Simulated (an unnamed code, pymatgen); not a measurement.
# Powder pattern of Mg6CdPb

Space group Amm2 (no. 38), a = 5.0020 Å, b = 6.7059 Å, c = 10.8240 Å.

```
site  atom    x       y       z
  2b    Pb  1/2     1/2  0.6630
  2b    Cd  1/2     1/2  0.1668
  2a    Mg    0     1/2  0.3367
  2a    Mg    0     1/2  0.8374
  4d    Mg    0  0.2615  0.0868
  4e    Mg  1/2  0.2508  0.9133
```

A made-up structure: cell and coordinates come from a PBEsol relaxation of a made-up starting structure.

Give the powder pattern for Cu Kα1 X-rays, λ = 1.54056 Å, 2θ from 5° to 45° (lines of intensity 0.1 or more; no thermal factor).

```
2θ (°)   d (Å)      I  hkl
15.532  5.7005   13.6  011
16.365  5.4120   63.4  002
17.717  5.0020   53.3  100
23.644  3.7598   12.7  111
24.209  3.6734   52.1  102
26.563  3.3530   20.9  020
28.060  3.1773    4.0  013
31.358  2.8503   40.5  022
32.111  2.7851   25.8  120
33.076  2.7060   20.1  004
33.382  2.6820    5.4  113
35.876  2.5010   30.2  200
36.244  2.4764  100.0  122
37.766  2.3800   41.1  104
39.307  2.2903    3.2  211
39.667  2.2703   14.7  202
41.203  2.1891    1.9  031
42.913  2.1058   11.8  024
43.913  2.0601    1.4  015
```

The strongest lines are 122 at 36.24°, 002 at 16.36° and 100 at 17.72°. Calculated with pymatgen: kinematic powder X-ray diffraction, neutral independent atoms without anomalous dispersion, Lorentz-polarisation factor of an unpolarised beam without monochromator.

Intensity goes as |F|² × multiplicity × Lorentz-polarisation factor, with F = Σ f exp(−B s²) × Σ exp 2πi(hx + ky + lz) over the elements, s = sin θ/λ (f in electrons):

| hkl | s (Å⁻¹) | Pb: f·T × phase sum | Cd: f·T × phase sum | Mg: f·T × phase sum | abs F | m | LP | I |
| --- | --- | --- | --- | --- | --- | --- | --- | --- |
| 122 | 0.202 | 69.41 × (0.92-1.78i) | 38.84 × (1.00-1.73i) | 8.71 × (-1.81-10.61i) | 296.0 | 8 | 17.9 | 100.0 |
| 011 | 0.088 | 78.48 × (1.04+1.71i) | 45.43 × (-1.00-1.73i) | 10.73 × (-0.27-0.14i) | 63.3 | 4 | 106.6 | 13.6 |
| 120 | 0.180 | 71.24 × (-2.00) | 40.17 × (-2.00) | 9.04 × (4.04) | 186.3 | 4 | 23.4 | 25.8 |

For 122, |F| is 92 % of what all atoms in phase would give; for 011 it is 17 %.

Measured cost of the runs behind these results (Mg6CdPb), all on 4 threads of Arm Neoverse V1, shared host:

| program | run | level | atoms | k-mesh | cutoff | wall time |
| --- | --- | --- | --- | --- | --- | --- |
| pymatgen | X-ray powder pattern | – | – | – | – | 1.4 s |
| unnamed code | cell relaxation | PBEsol | 8 | 5×5×5 | 420 eV | 33 s |

[Logs are printed without paths, hosts, clocks, repeated set-up lines and the standing remarks that a program may print on its own settings, such as how far it seeks lower states.]

[A formula made up here can match a known compound.]
